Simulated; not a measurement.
# Quasiparticle gap of MgI2/MgI2/MgI2 (1T multilayer), part 2 of 2

Wanted: the gap of MgI2/MgI2/MgI2 (1T multilayer) with a many-body correction, and the time that it takes.

PBEsol, then G0W0 on it, plane waves, PAW. Known limits of the many-body steps: finite bands, screening cutoff and k mesh; no spin-orbit coupling in G0W0; screening cutoff under 40 eV in some runs.

So far. Step 3 (Bands along the symmetry lines): Over mesh and path the gap is 3.522 eV, from k = Γ to k = (0.450, 0.000, 0.000). The least direct gap found is 3.925 eV, at k = Γ. On the 6×6×1 mesh alone the same run gives 3.524 eV, so that mesh misses an edge of PBEsol: 3.524 − 3.522 = +0.002 eV.

## (4) One-shot GW

G0W0 replaces the xc potential by a self-energy built once from the orbitals of the start. Levels are corrected in the window of bands that the input names, at points of the mesh.

This step: G0W0 on PBEsol, plane waves, PAW.

input.yaml reads:

```yaml
crystal:
  lattice:
    - [4.0644261213, 0.0, 0.0]
    - [-2.0322130607, 3.5198962729, 0.0]
    - [0.0, 0.0, 56.3]
  atoms:
    - { symbol: Mg, position: [0.0, 0.0, 0.382909223] }
    - { symbol: I, position: [0.3333333333, 0.6666666667, 0.4126344329] }
    - { symbol: I, position: [0.6666666667, 0.3333333333, 0.353086337] }
    - { symbol: Mg, position: [0.0, 0.0, 0.5] }
    - { symbol: I, position: [0.3333333333, 0.6666666667, 0.529656944] }
    - { symbol: I, position: [0.6666666667, 0.3333333333, 0.470343056] }
    - { symbol: Mg, position: [0.0, 0.0, 0.617090777] }
    - { symbol: I, position: [0.3333333333, 0.6666666667, 0.646913663] }
    - { symbol: I, position: [0.6666666667, 0.3333333333, 0.5873655671] }
  periodic: [true, true, false]
kpoints:
  mp_grid: { grid: [3, 3, 1] }
hamiltonian:
  xc: pbesol
scf:
  occupations: { method: fixed }
  convergence: { dr2_threshold: 1.0e-10 }
gw:
  n_empty_bands: 958
  ecut_chi: 65.0
  qp_bands: [v3, c3]
  qp_kpoints: band_edges
  screening: { model: contour_deformation }
```

Launch:

```sh
$ dft run input.yaml --threads 8 --pin off --max-ram 17510MiB --backend cpu --events-out ev --progress --plain --runs-dir out
```

Numbers of over 12 decimals in the logs are rounded to 6 here.

The log of the run:

```text
[...]
Crystal: 9 atoms, lattice volume = 805.448 Å³
Basis set: ecut = 420 eV, 15741 PW (Γ)
Bands: 80, of which v1, the nominal top of the filled ones, is band 66 counted from 1 (65 counted from 0)
Symmetry: 12 space group operations
[...]
k-points: 3 of 9
[...]
SCF iter   1: F=—  HF=-50338.875586 eV  |F-HF|=—  |Δ(HF+E_count)|=         —  Δρ=1.19e-3  dr2=1.58e-2  ethr=1.77e-3  ⟨swp⟩=7.7  Hψ=916  notcnv=0  defer=36
[...]
SCF iter  10: F=-50338.866783 eV  HF=-50338.866783 eV  |F-HF|=1.18e-9  |Δ(HF+E_count)|=  7.28e-10  Δρ=7.51e-8  dr2=4.35e-11  ethr=1.00e-12  ⟨swp⟩=34.7  Hψ=2076  notcnv=0
SCF 1 converged in 10 iterations: F = -50338.866783 eV  dr2 = 4.35e-11
[...]
G₀W₀ screening: q 1/3
[... further progress lines ...]
[...]
SCF converged after 10 iterations
Free energy (F): -50338.866783 eV
[...]
Internal energy: -50338.866783 eV  (E = F + TS)
E sigma→0 (E₀):  -50338.866783 eV
Fermi energy:    -6.202309 eV
[...]
--- Band table (eV) ---
  k-point 0: bands = [... 62 lower, -6.2389, -6.2389, -6.2023, -6.2023, -2.2923, -1.9425 (-1.9425°), -1.5131 (-1.5131°), -1.4650 (-1.4650°), ... 10 higher]
  k-point 1: bands = [... 62 lower, -6.7861, -6.7327, -6.6375, -6.5337, -2.3911, -2.1839, -2.0583, -1.2221, ... 10 higher]
  k-point 2: bands = [... 62 lower, -7.1804, -7.1804, -6.8492, -6.8492, -2.3673, -1.9311, -1.4289, -0.4838, ... 10 higher]
  ° read free of the cell's end (the report's vacuum.weakly_bound_levels)
--- G₀W₀: contour deformation, 6 samples at zero and on the imaginary axis and 1 off it, 9 q-points, 958 empty bands' worth ---
  eigenvalues of the whole cell's RPA ε∞ on this k-mesh (on a slab, of 1 + 4πα/V) = 1.2677, 2.6809, 2.6809; static W/v taken at q = 0 is 0.412771
  bands read: the sum over 1024 bands ends inside a degenerate multiplet in 1 slot, whose members it reads at an even weight; the widest, k=0: bands 1024 to 1025 (counted from 1) at 1/2 each
  gw.qp_kpoints: band_edges: 3 of 3 stored k-points solved, in 1 pass; an edge of the gap read off the rows below is read off those points alone
    ik  band        ε_KS         Σx   Σc(E_QP)       V_xc       Z   E_QP_lin       E_QP  E_QP is
     0    64     -6.2389   -18.0274     1.9013   -15.2504  0.7868    -7.1258    -7.1145  root
     0    65     -6.2023   -18.0444     1.9096   -15.2960  0.7886    -7.0509    -7.0411  root
     0    66     -6.2023   -18.0444     1.9096   -15.2960  0.7886    -7.0509    -7.0411  root
     0    67     -2.2923    -7.2575    -3.5895   -11.5948  0.8151    -1.5377    -1.5445  root
     0    68     -1.9425    -6.9654    -3.5309   -11.3223  0.8136    -1.1074    -1.1165  root
     0    69     -1.5131    -6.7731    -3.7131   -11.3484  0.8079    -0.6404    -0.6509  root
     1    64     -6.7327   -17.1984     1.8567   -14.5613  0.7881    -7.5215    -7.5130  root
     1    65     -6.6375   -17.6452     1.9530   -14.7903  0.7844    -7.5519    -7.5394  root
     1    66     -6.5337   -17.7293     1.9439   -14.9399  0.7870    -7.3894    -7.3791  root
     1    67     -2.3911    -6.5698    -3.5858   -10.8625  0.8065    -1.6781    -1.6842  root
     1    68     -2.1839    -6.4044    -3.6077   -10.7795  0.8041    -1.4087    -1.4165  root
     1    69     -2.0583    -6.2852    -3.6781   -10.7002  0.8044    -1.3143    -1.3214  root
     2    64     -7.1804   -16.9868     1.9715   -14.0925  0.7819    -8.1168    -8.1032  root
     2    65     -6.8492   -17.2547     1.8948   -14.5578  0.7866    -7.6606    -7.6513  root
     2    66     -6.8492   -17.2547     1.8948   -14.5578  0.7866    -7.6606    -7.6513  root
     2    67     -2.3673    -6.3800    -3.4570   -10.4595  0.8087    -1.7402    -1.7447  root
     2    68     -1.9311    -6.7612    -3.5132   -11.0180  0.8041    -1.1801    -1.1874  root
     2    69     -1.4289    -7.4534    -3.6918   -11.9827  0.7982    -0.5813    -0.5913  root
```

The job ended after 4.6 min (8 threads of Arm Neoverse V1, shared host; peak memory 10 GiB; 34 min of CPU time).

This step gave:

```yaml
bands_summed: 1024
plane_waves_in_the_screening_matrix: 993
q_points_in_the_mesh: 9
g0w0_gap_over_the_corrected_points: 5.296 eV
k_of_the_valence_top: 0, 0, 0
k_of_the_conduction_bottom: 0.3333, 0.3333, 0
starting_gap_on_the_mesh: 3.811 eV
z_at_the_valence_top: 0.7886
z_at_the_conduction_bottom: 0.8087
least_direct_g0w0_gap_over_the_corrected_points: 5.497 eV
```

Over all 3 irreducible mesh points the G0W0 gap is 5.296 eV, from k = Γ to k = (0.333, 0.333, 0.000). The PBEsol gap of this run on the mesh is 3.811 eV. Other states bound it: the two that bound the G0W0 gap lie 3.835 eV apart in PBEsol, so state for state the correction is 5.296 − 3.835 = +1.461 eV, while gap against gap it is 5.296 − 3.811 = +1.485 eV. The start of this run differs from the step before in mesh (6×6×1 and 3×3×1).

Labels follow the order of the start: v1 is the top filled band, c1 the lowest empty one; levels that stay degenerate share a row, the window can cut a multiplet, doubted levels are not marked in this list, bands outside the window were not corrected, and the list may be a part of the corrected levels. Levels before and after the correction, in eV, zero at the valence-band top of each column:

```
           conduction bottom  valence top
Kohn-Sham               3.81         0.00
     G0W0               5.30         0.00
```

```
                           level  occupation  energy (eV)
Kohn-Sham                   Γ v3           2       -0.037
Kohn-Sham                Γ v2-v1           2        0.000
Kohn-Sham                   Γ c1           0        3.910
Kohn-Sham                   Γ c2           0        4.260
Kohn-Sham                   Γ c3           0        4.689
Kohn-Sham     (0.333 0.333 0) v3           2       -0.978
Kohn-Sham  (0.333 0.333 0) v2-v1           2       -0.647
Kohn-Sham     (0.333 0.333 0) c1           0        3.835
Kohn-Sham     (0.333 0.333 0) c2           0        4.271
Kohn-Sham     (0.333 0.333 0) c3           0        4.773
     G0W0                   Γ v3           2       -0.073
     G0W0                Γ v2-v1           2        0.000
     G0W0                   Γ c1           0        5.497
     G0W0                   Γ c2           0        5.925
     G0W0                   Γ c3           0        6.390
     G0W0     (0.333 0.333 0) v3           2       -1.062
     G0W0  (0.333 0.333 0) v2-v1           2       -0.610
     G0W0     (0.333 0.333 0) c1           0        5.296
     G0W0     (0.333 0.333 0) c2           0        5.854
     G0W0     (0.333 0.333 0) c3           0        6.450
```

The parts of the quasiparticle energy for the two states that bound the G0W0 gap, in eV on the run's own scale (QP = start + Σx + Σc − Vxc, with Σc at the quasiparticle energy):

```
             edge                      k  band   start       Σx      Σc      Vxc      Z      QP
      valence top                      Γ    65  −6.202  −18.044   1.910  −15.296  0.789  −7.041
conduction bottom  (0.333, 0.333, 0.000)    67  −2.367   −6.380  −3.457  −10.460  0.809  −1.745
```

## (5) Spin-orbit coupling in PBEsol

This run has two-component orbitals with spin-orbit coupling.

This step: DFT, PBEsol with spin-orbit coupling, plane waves, PAW.

input.yaml, the sections that differ from step 4:

```yaml
kpoints:
  mp_grid: { grid: [6, 6, 1] }
  band_path:
    path:
      - [0.0, 0.0, 0.0]
      - [0.5, 0.0, 0.0]
      - [0.3333333333, 0.3333333333, 0.0]
      - [0.45, 0.0, 0.0]
    npoints: 1
scf:
  occupations: { method: fixed }
  n_extra_bands: 14
magnetization:
  noncollinear: true
  spin_orbit: true
output:
  eigenvalues: true
  forces: true
  stress: true
  write_density: true
  write_potential: true
  elf: true
  volumetric_format: npy
# crystal, hamiltonian: as in step 4
# gw: removed
```

The log of the run:

```text
[...]
non-collinear run that drives no moment, with spin-orbit: no starting moment large enough to seed its density (crystal.atoms[].spin), no starting occupations that ask for one, no magnetisation constraint and no magnetic field, so the semilocal B_xc is pinned to zero
Crystal: 9 atoms, lattice volume = 805.448 Å³
Basis set: ecut = 420 eV, 15741 PW (Γ), exchange–correlation on 60×60×768 points (8 copies of the dense FFT grid, shifted against one another)
Bands: 146, of which v1, the nominal top of the filled ones, is band 132 counted from 1 (131 counted from 0)
Symmetry: 12 space group operations + 12 with time reversal
[...]
k-points: 7 of 36
Projection manifold: j_resolved (fully-relativistic pseudo-atomic orbitals)
[...]
SCF iter   1: F=—  HF=-50357.701346 eV  |F-HF|=—  |Δ(HF+E_count)|=         —  Δρ=9.97e-3  dr2=1.37e0  dr2_m=0.00e0 (ungated)  ethr=1.06e-3  |M|=0.00e0 ∫|m|=0.00e0 μB  |m|>n=0.0e0 m-floor=0.0e0 τ_xc=0.0e0  β_m=0.30  ⟨swp⟩=2.0  Hψ=3212  notcnv=0  defer=66
[...]
spin=Noncollinear: Resta preconditioning applied to the charge; magnetization (m_x, m_y, m_z) channels mix plain (no charge-response kernel on spin).
SCF iter   2: F=—  HF=-50357.424052 eV  |F-HF|=—  |Δ(HF+E_count)|=   2.77e-1  Δρ=6.91e-3  dr2=5.96e-1  dr2_m=0.00e0 (ungated)  ethr=1.04e-3  |M|=0.00e0 ∫|m|=0.00e0 μB  |m|>n=0.0e0 m-floor=0.0e0 τ_xc=0.0e0  β_m=0.59  ⟨swp⟩=3.3  Hψ=547  notcnv=0  defer=68
[...]
site 7: m = (+0.0000, +0.0000, +0.0000) μB, |m| = 0.0000 μB  (R = 1.19 Å)
  site 8: m = (+0.0000, +0.0000, +0.0000) μB, |m| = 0.0000 μB  (R = 1.19 Å)
Free energy (F): -50357.287854 eV
[...]
Internal energy: -50357.287854 eV  (E = F + TS)
E sigma→0 (E₀):  -50357.287854 eV
Fermi energy:    -5.865285 eV
[...]
--- Forces (eV/Å), atoms counted from 1 ---
  atom   1  Mg    -0.00000000     0.00000000    -0.04007457
  atom   2  I      0.00000000    -0.00000000    -0.01806732
  atom   3  I     -0.00000000     0.00000000    -0.08108990
  atom   4  Mg     0.00000000     0.00000000     0.00000000
  atom   5  I      0.00000000    -0.00000000     0.00755660
  atom   6  I     -0.00000000     0.00000000    -0.00755660
  atom   7  Mg     0.00000000    -0.00000000     0.04007457
  atom   8  I      0.00000000    -0.00000000     0.08108990
  atom   9  I     -0.00000000     0.00000000     0.01806732
  max |Σ_I F_I| component: 3.47e-18 eV/Å
--- 2D stress c σ (N/m, compression-positive) ---
        2.863008      -0.000000       0.000000
        0.000000       2.863008       0.000000
        0.000000       0.000000       0.000000
  P = ½ c Tr σ = 2.8630 N/m
--- Band table (eV; the first three rows and the last of 7) ---
  k-point 0: bands = [... 128 lower, -5.9031, -5.9031, -5.8653, -5.8653, -2.3026, -2.3026, -1.9512 (-1.9512°), -1.9512 (-1.9512°), ... 10 higher]
  k-point 1: bands = [... 128 lower, -6.1885, -6.1885, -6.0056, -6.0056, -1.5303 (-1.5303°), -1.5303 (-1.5303°), -1.4276 (-1.4276°), -1.4276 (-1.4276°), ... 10 higher]
  k-point 2: bands = [... 128 lower, -6.4483, -6.4483, -6.3365, -6.3365, -2.3973, -2.3973, -2.1898, -2.1898, ... 10 higher]
  k-point 6: bands = [... 128 lower, -6.9532, -6.9532, -6.7506, -6.7506, -2.3795, -2.3795, -1.9453, -1.9453, ... 10 higher]
  ° read free of the cell's end (the report's vacuum.weakly_bound_levels)
[key lines of the parts left out:]
SCF converged after 9 iterations
Magnetization: |M| = 0.0000 μB,  M = (+0.0000, +0.0000, +0.0000) μB
```

Wall time 96 s (8 threads); peak memory 8 GiB; 12 min of CPU time.

This step gave:

```
gap                             : 3.157 eV
valence top at                  : Γ
conduction bottom at            : k = (0.450, 0.000, 0.000)
least direct gap                : 3.563 eV
cell height                     : 56.3 Å
thickness between outer atoms   : 16.54 Å
ionisation potential (top face) : 5.865 eV
electron affinity (top face)    : 2.709 eV
```

Over mesh and listed points the gap is 3.157 eV, from k = Γ to k = (0.450, 0.000, 0.000). The least direct gap found is 3.563 eV, at k = Γ. On the 6×6×1 mesh alone the same run gives 3.159 eV, so that mesh misses an edge of PBEsol+SOC: 3.159 − 3.157 = +0.002 eV. PBEsol+SOC against PBEsol: 3.157 − 3.522 = −0.365 eV, with the same mesh, set of files (read in its fully relativistic form for the spin-orbit run) and cutoff, and both edges at the same k points. The spin-orbit run sees mesh and listed points alone, so its gap is an upper bound: the coupling can move an edge off these points, and the change over the zone, its sign included where it is small, is not known.

## (6) The runs together

Each gap is the least one over the points named; times are wall times on shared hosts, not benchmarks. A G0W0 time includes the run's own self-consistent start. Runs with listed points see these and the mesh alone, so an edge that moves elsewhere is missed. Rows marked * are further runs, not shown as steps, whose inputs differ from the G0W0 step on the same start in the columns given; solver thresholds can differ too.

```
       level   mesh       files, cutoff  bands summed, screening                         points  gap (eV)  valence top      conduction bottom  least direct gap (eV)     time
      PBEsol  6×6×1  soft_2 PAW, 420 eV                        -                  mesh and path     3.522            Γ  (0.450, 0.000, 0.000)                  3.925     13 s
  PBEsol+SOC  6×6×1  soft_2 PAW, 420 eV                        -         mesh and listed points     3.157            Γ  (0.450, 0.000, 0.000)                  3.563     96 s
G0W0@PBEsol*  3×3×1  soft_2 PAW, 420 eV               461, 36 eV  all 3 irreducible mesh points     5.163            Γ  (0.333, 0.333, 0.000)                  5.309     56 s
 G0W0@PBEsol  3×3×1  soft_2 PAW, 420 eV              1024, 65 eV  all 3 irreducible mesh points     5.296            Γ  (0.333, 0.333, 0.000)                  5.497  4.6 min
```

## (7) Results

```
PBEsol gap over mesh and path                      : 3.522 eV, from k = Γ to k = (0.450, 0.000, 0.000)
G0W0@PBEsol gap over all 3 irreducible mesh points : 5.296 eV, from k = Γ to k = (0.333, 0.333, 0.000)
PBEsol+SOC gap over mesh and listed points         : 3.157 eV
GW settings                                        : 3×3×1 mesh, 958 empty bands, screening to 65 eV
known limits                                       : finite bands, screening cutoff and k mesh; no spin-orbit coupling in G0W0; screening cutoff under 40 eV in some runs
```

**Reading.** Over all 3 irreducible mesh points the G0W0 gap is 5.296 eV, from k = Γ to k = (0.333, 0.333, 0.000). The PBEsol gap of this run on the mesh is 3.811 eV. Other states bound it: the two that bound the G0W0 gap lie 3.835 eV apart in PBEsol, so state for state the correction is 5.296 − 3.835 = +1.461 eV, while gap against gap it is 5.296 − 3.811 = +1.485 eV. The valence state moves by −7.041 − (−6.202) = −0.839 eV and the conduction state by −1.745 − (−2.367) = +0.622 eV, on the run's own scale; with 461 bands the edge states move by −0.505 and +0.822 eV, so the split between the edges depends on the bands and cutoff. Over mesh and path, PBEsol puts the conduction bottom at k = (0.450, 0.000, 0.000), where no G0W0 correction was computed. The G0W0 gap over the whole zone is therefore not known from this run; at its settings it can only be equal to or under the 5.296 eV found, and no correction is carried over from another point. For the start itself the gap is 3.522 eV over mesh and path and 3.811 eV on the mesh of the G0W0 run, in runs that differ in mesh (6×6×1 and 3×3×1). From 461 bands and 36 eV to 1024 bands and 65 eV the gap moves by 5.296 − 5.163 = +0.133 eV; bands and screening cutoff rise together, so their parts are not told apart. Two runs can't test a law of convergence, so the limit is not known. PBEsol+SOC against PBEsol: 3.157 − 3.522 = −0.365 eV, with the same mesh, set of files (read in its fully relativistic form for the spin-orbit run) and cutoff, and both edges at the same k points. The spin-orbit run sees mesh and listed points alone, so its gap is an upper bound: the coupling can move an edge off these points, and the change over the zone, its sign included where it is small, is not known. What spin-orbit coupling does to the G0W0 levels was not computed, so no sum with the G0W0 gap is formed. The G0W0 runs are scalar-relativistic. No pair of G0W0 runs that differ in the mesh alone is shown (3×3×1 is a supercell whose nearest images lie 12 Å apart), so the error from the mesh is not known here. G0W0 is shown with one set of atomic data (soft_2 PAW), so the error from the files is not known here. A screening cutoff under 40 eV is crude: G0W0@PBEsol with 461 bands at 36 eV.

[Paths, hosts, dates, memory and timing lines, banners, echoed tables and standing remarks are left out of the program output.]

[Logs are printed without paths, hosts, clocks, repeated set-up lines and the standing remarks that a program may print on its own settings, such as how far it seeks lower states.]

[Runs of the session that timed out or met a known fault of the program may be left out.]

[Cells called generated may have been cut or substituted from an entry of the Crystallography Open Database or the Materials Project.]

[Hosts, paths, dates, database ids (printed as entryN), source tags and the programs' standing remarks are cut or masked in the printed files.]
